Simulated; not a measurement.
# What other settings do to the phonons of ZrSi (model cell, started as rocksalt type)

Wanted: the effect of changed and faulty phonon settings on ZrSi (model cell, started as rocksalt type).

Method: DFT PBEsol, scalar-relativistic, plane waves, PAW; PAW set soft_1.

The structure was built from a prototype and need not be the compound's stable phase.

**1. The starting structure**

Symmetry: Fm-3m, No. 225, cubic system. Conventional cell: a = 5.342 Å, b = 5.342 Å, c = 5.342 Å, α = 90.00°, β = 90.00°, γ = 90.00°. Zr has 6 Si at 2.67 Å nearest. Nearest to Si lie 6 Zr at 2.67 Å. Farther neighbours are not listed.

As a file:

```cif
data_structure
_symmetry_space_group_name_H-M 'Fm-3m'
_symmetry_Int_Tables_number 225
_cell_length_a 5.3417
_cell_length_b 5.3417
_cell_length_c 5.3417
_cell_angle_alpha 90.000
_cell_angle_beta 90.000
_cell_angle_gamma 90.000
_cell_volume 152.42
loop_
_atom_site_label
_atom_site_type_symbol
_atom_site_symmetry_multiplicity
_atom_site_Wyckoff_symbol
_atom_site_fract_x
_atom_site_fract_y
_atom_site_fract_z
_atom_site_occupancy
Zr1 Zr 4 a 0.00000 0.00000 0.00000 1
Si1 Si 4 b 0.50000 0.00000 0.00000 1
```

**2. Modes at Γ**

The cell comes from relaxations at this level that are not shown. The zone centre comes first: it holds the modes that light can see, as far as symmetry allows. No field response is asked, since the mesh shows no gap.

Input file input.yaml:

```yaml
crystal:
  lattice:
    - [0.0, 2.6708369665, 2.6708369665]
    - [2.6708369665, 0.0, 2.6708369665]
    - [2.6708369665, 2.6708369665, 0.0]
  atoms:
    - { symbol: Zr, position: [0.0, 0.0, 0.0] }
    - { symbol: Si, position: [0.5, 0.5, 0.5] }
kpoints:
  mp_grid: { grid: [16, 16, 16] }
hamiltonian:
  xc: pbesol
  pseudopotentials: { kind: paw, paw: { folder: soft_1 }, xc_functional: pbe }
scf:
  occupations: { method: methfessel_paxton, width: 0.2 }
output:
  eigenvalues: true
phonons:
  method: dfpt
```

On the command line:

```bash
dft run input.yaml --threads 4 --pin off --max-ram 10240MiB --backend cpu --events-out ev --progress --plain --runs-dir out
```

Numbers of over 12 decimals in the logs are rounded to 6 here.

The program printed:

```text
Engine: dft, aarch64-unknown-linux-gnu
Pseudopotentials: kind: paw
Pseudopotential: Zr, paw, valence charge 12, recommended cutoff 420 eV (normal), soft_1/Zr.paw
Pseudopotential: Si, paw, valence charge 4, recommended cutoff 420 eV (normal), soft_1/Si.paw
Functional definition: PBEsol
  exchange = pbesol_x
  correlation = pbesol_c
Crystal: 2 atoms, lattice volume = 38.104 Å³
Basis set: ecut = 420 eV, 725 PW (Γ), exchange–correlation on 54×54×54 points (8 copies of the dense FFT grid, shifted against one another)
Bands: 12, of which v1, the nominal top of the filled ones, is band 8 counted from 1 (7 counted from 0)
Symmetry: 48 space group operations
k-points: 349 of 4096 (irreducible under 8 space group operations, time reversal used)
Non-local potential: Zr, projectors of the file, l = 0: 3, l = 1: 2, l = 2: 2, l = 3: 1
Non-local potential: Si, projectors of the file, l = 0: 2, l = 1: 2, l = 2: 1
PAW form: soft (Blöchl's): semilocal exchange-correlation on the pseudo side does not see the compensation charge
PAW frozen core: Zr, regenerated for the run's functional, and the local potential with it (the file was generated under x = pbe(κ = 0.804, μ = 0.219515), c = pbe(β = 0.066725))
PAW frozen core: Si, regenerated for the run's functional, and the local potential with it (the file was generated under x = pbe(κ = 0.804, μ = 0.219515), c = pbe(β = 0.066725))
PAW one-centre angular grid: Zr, 590 points (default); XC on 64 Gauss nodes
PAW one-centre angular grid: Si, 110 points (default); XC on 64 Gauss nodes
Initial density: superposition of atomic densities (chi_scale 0.1, normalization cell, long waves kept (reshape's long-wave potential 0.00 eV rms))
Initial wavefunctions: pseudopotential atomic-orbital guess
Functional: x = pbesol(κ = 0.804, μ = 0.123457), c = pbesol(β = 0.046)
SCF iter   1: F=—  HF=-4751.730282 eV  |F-HF|=—  |Δ(HF+E_count)|=         —  Δρ=2.91e-2  dr2=3.31e-1  ethr=3.10e-3  ⟨swp⟩=5.1  Hψ=24802  notcnv=0
preconditioner: auto → Kerker (q_TF=auto, 2.361 Å⁻¹)  [metal: Δε(μ)=0.037 eV  Ē_g=6.617 eV  σ=0.200 eV  W_gap=0.15  n_scr=14 (ndim 8)  ℏωp=17.0 eV  f_vac=0.000  D(μ)=0.47/eV (n_scr^D=0)]
SCF iter   2: F=—  HF=-4751.657298 eV  |F-HF|=—  |Δ(HF+E_count)|=   7.30e-2  S|Δr|=    0.00e0  Δρ=1.62e-2  dr2=7.51e-2  ethr=2.07e-3  ⟨swp⟩=1.4  Hψ=7162  notcnv=0
SCF iter   3: F=—  HF=-4751.646352 eV  |F-HF|=—  |Δ(HF+E_count)|=   1.09e-2  S|Δr|=    0.00e0  Δρ=3.42e-3  dr2=2.51e-3  ethr=4.69e-4  ⟨swp⟩=2.5  Hψ=5533  notcnv=0
SCF iter   4: F=—  HF=-4751.646442 eV  |F-HF|=—  |Δ(HF+E_count)|=   8.99e-5  S|Δr|=    0.00e0  Δρ=3.31e-4  dr2=2.99e-5  ethr=1.57e-5  ⟨swp⟩=1.1  Hψ=4268  notcnv=0
SCF iter   5: F=—  HF=-4751.646445 eV  |F-HF|=—  |Δ(HF+E_count)|=   3.05e-6  S|Δr|=    0.00e0  Δρ=6.69e-5  dr2=1.59e-6  ethr=1.87e-7  ⟨swp⟩=2.5  Hψ=6547  notcnv=0
SCF iter   6: F=—  HF=-4751.646445 eV  |F-HF|=—  |Δ(HF+E_count)|=   2.07e-7  S|Δr|=    0.00e0  Δρ=1.67e-5  dr2=1.34e-7  ethr=9.94e-9  ⟨swp⟩=1.9  Hψ=6320  notcnv=0
SCF iter   7: F=—  HF=-4751.646445 eV  |F-HF|=—  |Δ(HF+E_count)|=   2.22e-8  S|Δr|=    0.00e0  Δρ=1.94e-6  dr2=4.59e-10  ethr=8.37e-10  ⟨swp⟩=2.4  Hψ=5895  notcnv=0
SCF iter   8: F=—  HF=-4751.646445 eV  |F-HF|=—  |Δ(HF+E_count)|=  4.04e-10  S|Δr|=    0.00e0  Δρ=3.86e-7  dr2=2.37e-11  ethr=2.87e-12  ⟨swp⟩=2.4  Hψ=6334  notcnv=0
SCF iter   9: F=-4751.646445 eV  HF=-4751.646445 eV  |F-HF|=9.09e-13  |Δ(HF+E_count)|=  8.19e-12  S|Δr|=    0.00e0  Δρ=3.35e-8  dr2=4.24e-13  ethr=1.00e-12  ⟨swp⟩=5.0  Hψ=15184  notcnv=0
SCF 1 converged in 9 iterations: F = -4751.646445 eV  dr2 = 4.24e-13
  greatest PAW one-centre occupation: 0.995 electrons in one spin orbital (limit 2), on the Zr atom at site 0 (counted from 0), in its partial waves of l = 0
DFPT response loops at Γ: preconditioner auto → Kerker (q_TF=auto, 2.361 Å⁻¹) (partly filled bands, converged f_vac=0.000); β = 1.00, the filter's whole step (`scf.mixing.beta` (0.50) is not read by the response loops under this deck's `scf.mixing.preconditioner`; to damp them name `kerker` or `kerker_dos`, under which they read `scf.mixing.beta`, and type it under 1.00, their step now; both keys bind the ground state too); Broyden in place of MSR1
SCF converged after 9 iterations
Stability not checked: this state was not tested for a lower state beside it, because cold or Methfessel-Paxton smearing, or corrected tetrahedra, fill the levels in a way that the test cannot read (fill_not_monotonic; see scf.lower_state_search)
Free energy (F): -4751.646445 eV
Harris-Foulkes:  -4751.646445 eV  (|F-HF|=9.09e-13)
Internal energy: -4751.647012 eV  (E = F + TS)
E sigma→0 (E₀):  -4751.646587 eV
Entropy (-TS):   0.000568 eV (0.284 meV/atom)
Fermi energy:    11.893997 eV
--- Per-component energies (eV) ---
  E_band       = -95.363147
  E_kinetic    = 358.129773
  E_local      = -698.598199  (includes V_loc(G=0)·N_el)
  E_nonlocal   = 99.859054
  E_hartree    = 237.045995
  E_xc         = -210.913193
  E_vxc        = -231.884196  (∫ρ·V_xc dr)
  E_paw        = -3407.602807  (= ΣΔE_a)
  E_vpaw       = -96.961582  (= ΣTr[D̂ρ^β])
  E_aug_tail   = 0.000017  (compensation charges beyond the density's cutoff)
  E_ewald      = -1129.764934
  E_core_change = 0.197282  (= ΣΔE_core)
  E_smearing   = 0.000568  (= −TS)
  E_closure    = 0.000000  (closes the sum)
  Σ components = -4751.646445   (vs F -4751.646445, Δ=0.00e0)
--- Band table (eV; the first three rows and the last of 349) ---
  k-point 0: bands = [... 4 lower, 2.2280, 11.8996, 11.8996, 11.8996, 12.5777, 12.5777, 14.3340, 14.3340]
  k-point 1: bands = [... 4 lower, 2.2986, 11.7046, 11.8871, 11.8871, 12.3621, 12.3621, 14.3038, 14.7139]
  k-point 2: bands = [... 4 lower, 2.5073, 11.1828, 11.5667, 11.5667, 12.3271, 12.3271, 14.2419, 15.5191]
  k-point 348: bands = [... 4 lower, 4.7899, 9.2943, 9.2943, 9.6779, 14.4263, 14.4263, 14.8882, 15.3944]
--- Phonons (Γ-DFPT): 2 representative perturbations + reference, on 349 of 4096 k-points (Σ response iterations 6) ---
  k mesh reduced under 8 symmetry operations, with k and −k counted as one. Each operation leaves every solved perturbation unchanged. A smaller set is not used because it would not reduce the number of displacements times k-points to solve
  ASR residual: 1.265e-5 → 0.000e0 eV/Å²; symmetrization residual: 9.211e-8 eV/Å²
  ASR residual per site (eV/Å²): 1.80e-6 1.26e-5
  Γ frequencies (cm⁻¹): 0.00 0.00 0.00 361.97 361.97 361.97
  non-analytic LO–TO correction: not included (Born effective charges unavailable; polar crystals: no LO–TO splitting at Γ)
```

The job ended after 9.3 s (4 threads of Arm Neoverse V2, shared host; peak memory 0.7 GiB; 34 s of CPU time).

The column dr2 measures how far the density is from self-consistency, as an energy; F and HF (Harris–Foulkes) agree once it is small.

Numbers from this step:

```
volume per atom                                         : 19.05 Å³
gap on the k-mesh                                       : 0 eV
sum-rule residual before enforcement                    : 1.26e-5 eV/Å²
point group                                             : m-3m
highest optical mode at the zone centre (no LO-TO term) : 362.0 cm⁻¹
lowest optical zone-centre mode                         : 362.0 cm⁻¹
```

Patterns of degenerate modes are one choice out of their space. The modes at Γ (shares of kinetic energy by element, %):

```csv
mode,frequency (cm⁻¹),symmetry,Zr %,Si %
1,0.0,acoustic,76,24
2,0.0,acoustic,76,24
3,0.0,acoustic,76,24
4,362.0,T1u,24,76
5,362.0,T1u,24,76
6,362.0,T1u,24,76
```

Displacements in mode 6 (362.0 cm⁻¹), the largest set to 1:
```
Zr1 -0.31  0.00  0.00
Si2  1.00  0.00  0.00
```

Before it was imposed, the acoustic sum rule was missed by 1.3e-5 eV/Å². Small misses are needed for a sound result but don't prove that mesh and cutoff are converged. The lowest optical mode is real, 362 cm⁻¹.

**3. Response at finite wavevector**

Stability and thermal properties need the whole zone. Linear response on a 4×4×4 q mesh gives force constants as far as a supercell of that size would.

input.yaml, as its differences from that of step 2:

```diff
@@ -19 +19,8 @@
   method: dfpt
+  qmesh: [4, 4, 4]
+  temperatures: { t_max: 1000, t_step: 50 }
+  qpath:
+    path:
+      - [[0.0, 0.0, 0.0], [0.5, 0.0, 0.5], [0.625, 0.25, 0.625]]
+      - [[0.375, 0.375, 0.75], [0.0, 0.0, 0.0], [0.5, 0.5, 0.5], [0.5, 0.25, 0.75], [0.5, 0.0, 0.5]]
+    npoints: 10
```

The program printed:

```text
[...]
Crystal: 2 atoms, lattice volume = 38.104 Å³
Basis set: ecut = 420 eV, 725 PW (Γ), exchange–correlation on 54×54×54 points (8 copies of the dense FFT grid, shifted against one another)
Bands: 12, of which v1, the nominal top of the filled ones, is band 8 counted from 1 (7 counted from 0)
Symmetry: 48 space group operations
k-points: 145 of 4096
[...]
SCF iter   1: F=—  HF=-4751.730284 eV  |F-HF|=—  |Δ(HF+E_count)|=         —  Δρ=2.91e-2  dr2=3.31e-1  ethr=3.10e-3  ⟨swp⟩=5.1  Hψ=10306  notcnv=0
[...]
SCF iter   9: F=-4751.646445 eV  HF=-4751.646445 eV  |F-HF|=9.09e-13  |Δ(HF+E_count)|=  8.19e-12  S|Δr|=    0.00e0  Δρ=3.32e-8  dr2=4.08e-13  ethr=1.00e-12  ⟨swp⟩=5.0  Hψ=6308  notcnv=0
SCF 1 converged in 9 iterations: F = -4751.646445 eV  dr2 = 4.08e-13
[...]
iter 1 solved again at ethr=1.14e-8 eV; its pass at ethr=3.10e-3 eV (dr2=1.82e-6 eV) is discarded
SCF iter   1: F=—  HF=-4751.646445 eV  |F-HF|=—  |Δ(HF+E_count)|=         —  Δρ=1.17e-7  dr2=2.29e-12  ethr=1.14e-8  ⟨swp⟩=3.4  Hψ=16178  notcnv=0
eigensolver tolerance schedule: the retry pair's looser diagonalisation over-reported the residual by 795929.42 of it (diagonalisation noise at an unbounded share of the residual, at the tolerance the schedule requests for it); recorded, not acted on — ethr = c·dr2/N_el stays at c = 1.0e-1
[...]
SCF iter   2: F=-4751.646445 eV  HF=-4751.646445 eV  |F-HF|=9.09e-13  |Δ(HF+E_count)|=   3.83e-8  S|Δr|=    0.00e0  Δρ=3.91e-8  dr2=1.70e-13  ethr=1.00e-12  ⟨swp⟩=5.5  Hψ=6901  notcnv=0
SCF 2 converged in 2 iterations: F = -4751.646445 eV  dr2 = 1.70e-13
phonons: the bands overlap, so this run is a metal and interpolates without the dipole-dipole term. If the crystal is really an insulator or semiconductor, its LO-TO splitting is missing
NSCF: frozen V_eff on 145 k-points
WARN: eigensolver did not converge in 12 slots of this pass, the one above among them; of largest residual over every band (k=86): 1 band(s) unlocked (lowest unlocked band 11, counted from 0; max residual 5.23e-4 eV among the unlocked bands, 5.23e-4 eV over every band); of lowest unlocked band (k=14): band 11
[...]
DFPT response loops at q = (0, 0, 0) (fractional): preconditioner auto → Kerker (q_TF=auto, 2.361 Å⁻¹) (partly filled bands, converged f_vac=0.000); β = 1.00, the filter's whole step (`scf.mixing.beta` (0.50) is not read by the response loops under this deck's `scf.mixing.preconditioner`; to damp them name `kerker` or `kerker_dos`, under which they read `scf.mixing.beta`, and type it under 1.00, their step now; both keys bind the ground state too); Broyden in place of MSR1
[...]
SCF converged after 9 iterations
[...]
Free energy (F): -4751.646445 eV
[...]
Internal energy: -4751.647012 eV  (E = F + TS)
E sigma→0 (E₀):  -4751.646587 eV
Entropy (-TS):   0.000568 eV (0.284 meV/atom)
Fermi energy:    11.893997 eV
[...]
--- Band table (eV; the first three rows and the last of 145) ---
  k-point 0: bands = [... 4 lower, 2.2280, 11.8996, 11.8996, 11.8996, 12.5777, 12.5777, 14.3340, 14.3340]
  k-point 1: bands = [... 4 lower, 2.2986, 11.7046, 11.8871, 11.8871, 12.3621, 12.3621, 14.3038, 14.7139]
  k-point 2: bands = [... 4 lower, 2.5073, 11.1828, 11.5667, 11.5667, 12.3271, 12.3271, 14.2419, 15.5191]
  k-point 144: bands = [... 4 lower, 4.7899, 9.2943, 9.2943, 9.6779, 14.4263, 14.4263, 14.8882, 15.3944]
--- Phonons (Γ-DFPT): 2 representative perturbations + reference (Σ response iterations 6) ---
  ASR residual: 1.258e-5 → 0.000e0 eV/Å²; symmetrization residual: 3.278e-7 eV/Å²
  ASR residual per site (eV/Å²): 3.82e-6 1.26e-5
  Γ frequencies (cm⁻¹): 0.00 0.00 0.00 361.97 361.97 361.97
--- Phonons (arbitrary-q DFPT): 8 irreducible q on the 4×4×4 mesh ---
  q = [0.0000, 0.0000, 0.0000] (star 1, of the zone-centre solve; hermiticity 6.34e-8, symmetrization 1.28e-13): 0.00 0.00 0.00 361.97 361.97 361.97
  q = [0.0000, 0.0000, 0.2500] (star 8, 2 solved perturbations on 2176 of 4096 k-point pairs; hermiticity 1.42e-7, symmetrization 8.07e-14): 114.25 114.25 144.40 343.79 343.79 359.88
[...]
q = [0.0000, 0.2500, 0.2500] (star 6, 4 solved perturbations in 3616 linear systems a pass and spin channel, the states on 1160 of 4096 k-point pairs; hermiticity 7.73e-8, symmetrization 4.42e-14): 75.29 75.29 186.33 325.08 352.88 352.88
[...]
sum rule: each row above includes the acoustic sum rule's correction from the zone centre's row sums; it moved no ω² by more than (0.35 cm⁻¹)²
  mesh force constants: q→R imaginary residual 4.89e-18; ASR residual 1.258e-5 → 0.000e0 eV/Å²; symmetrization residual 1.776e-15 eV/Å²
  interpolated dispersion: 62 rows × 6 modes
  density of states and harmonic sums: on the 20×20×20 q-mesh, interpolated from the force constants of a 4×4×4 supercell (no non-analytic term)
  largest difference from the sums on the solved wave vectors: F 1.16e-2 eV, S 1.56e-5 and C_V 4.01e-6 eV/K
  zero-point energy: 0.091392 eV/cell   skipped modes (ω ≤ 0): 3   left out of the sums: 6.25e-5 of the cell's modes: C_V's classical limit lies that fraction below 3 k_B per atom; for a crystal, a wire or a layer, F and S can be off by more, and a phonons.interpolated_qmesh denser along its periods is the remedy for the sampling
```

Elapsed: 5 min, on 4 threads; peak memory 3.8 GiB; 19 min of CPU time.

Numbers from this step:

```yaml
lowest_frequency_on_the_path: 0 cm⁻¹
highest_frequency_on_the_path_or_at_a_solved_wavevector: 362 cm⁻¹
mean_frequency: 245.7 cm⁻¹
debye_temperature_second_moment: 493 K
logarithmic_mean_frequency: 221.2 cm⁻¹
lowest_mode_on_the_q_mesh_acoustic_modes_at_gamma_apart: 75.29 cm⁻¹
zero_point_energy_per_atom: 45.7 meV
heat_capacity_at_300_k: 21.93 J/(mol atoms K)
vibrational_entropy_at_300_k: 25.07 J/(mol atoms K)
edges_of_the_widest_gap_between_branches_on_path_and_mesh: 224.9, 319.6 cm⁻¹
```

Frequencies (cm⁻¹) solved at each irreducible wavevector; negative means imaginary. Frequencies by wavevector, by row:

```csv
q in reciprocal lattice units,star,mode 1,mode 2,mode 3,mode 4,mode 5,mode 6
0 0 0,1,0,0,0,362,362,362
0 0 0.25,8,114.2,114.2,144.4,343.8,343.8,359.9
0 0 -0.5,4,179.1,179.1,224.9,320,320,350.5
0 0.25 0.25,6,75.3,75.3,186.3,325.1,352.9,352.9
0 0.25 -0.5,24,152.5,156.1,176.8,333,335.4,354.3
0 0.25 -0.25,12,98.2,179,207.2,322.6,344.3,354.7
0 -0.5 -0.5,3,115.1,115.1,124.2,334.1,345.7,345.7
0.25 -0.5 -0.25,6,123.8,123.8,199.6,337.2,348.9,348.9
```

Symmetry leaves 8 wavevectors to solve. The lowest mode among them, the acoustic zeros apart, lies at q = (0, 0.25, 0.25) and is real, 75.3 cm⁻¹.

**4. Test: a supercell key**

The change under test: a supercell key. Against the base run the input also has no q mesh and a cap on SCF iterations.

This step: DFT PBEsol, scalar-relativistic, plane waves, PAW.

input.yaml, the sections that differ from step 3:

```yaml
scf:
  occupations: { method: methfessel_paxton, width: 0.2 }
  max_iter: 80
phonons:
  method: dfpt
  supercell: [2, 2, 2]
# crystal, kpoints, hamiltonian, output: as in step 3
```

The program printed:

```text
Error: invalid value for `phonons.supercell`: set with method: dfpt — a finite-displacement knob: the key is read under method: fd alone, which displaces atoms in that supercell; dfpt displaces nothing. How far the force constants reach is set under fd by supercell's repeats or qmesh's divisions, and under dfpt by the divisions of qmesh, the mesh of wave vectors that it solves, the costly one; without qmesh dfpt forms no density of states and no thermodynamic sums. Remove supercell
```

Wall time 0.02 s (4 threads); peak memory 0.031 GiB.

The program refused the input before any cycle.

The program's message: “Error: invalid value for `phonons.supercell`: set with method: dfpt — a finite-displacement knob: the key is read under method: fd alone, which displaces atoms in that supercell; dfpt displaces nothin …”

The fault put into the input: a supercell asked of linear response.

[end of part 1 of 2]

[Logs are printed without paths, hosts, clocks, repeated set-up lines and the standing remarks that a program may print on its own settings, such as how far it seeks lower states.]

[Hosts, paths, dates, database ids (printed as entryN), source tags and the programs' standing remarks are cut or masked in the printed files.]
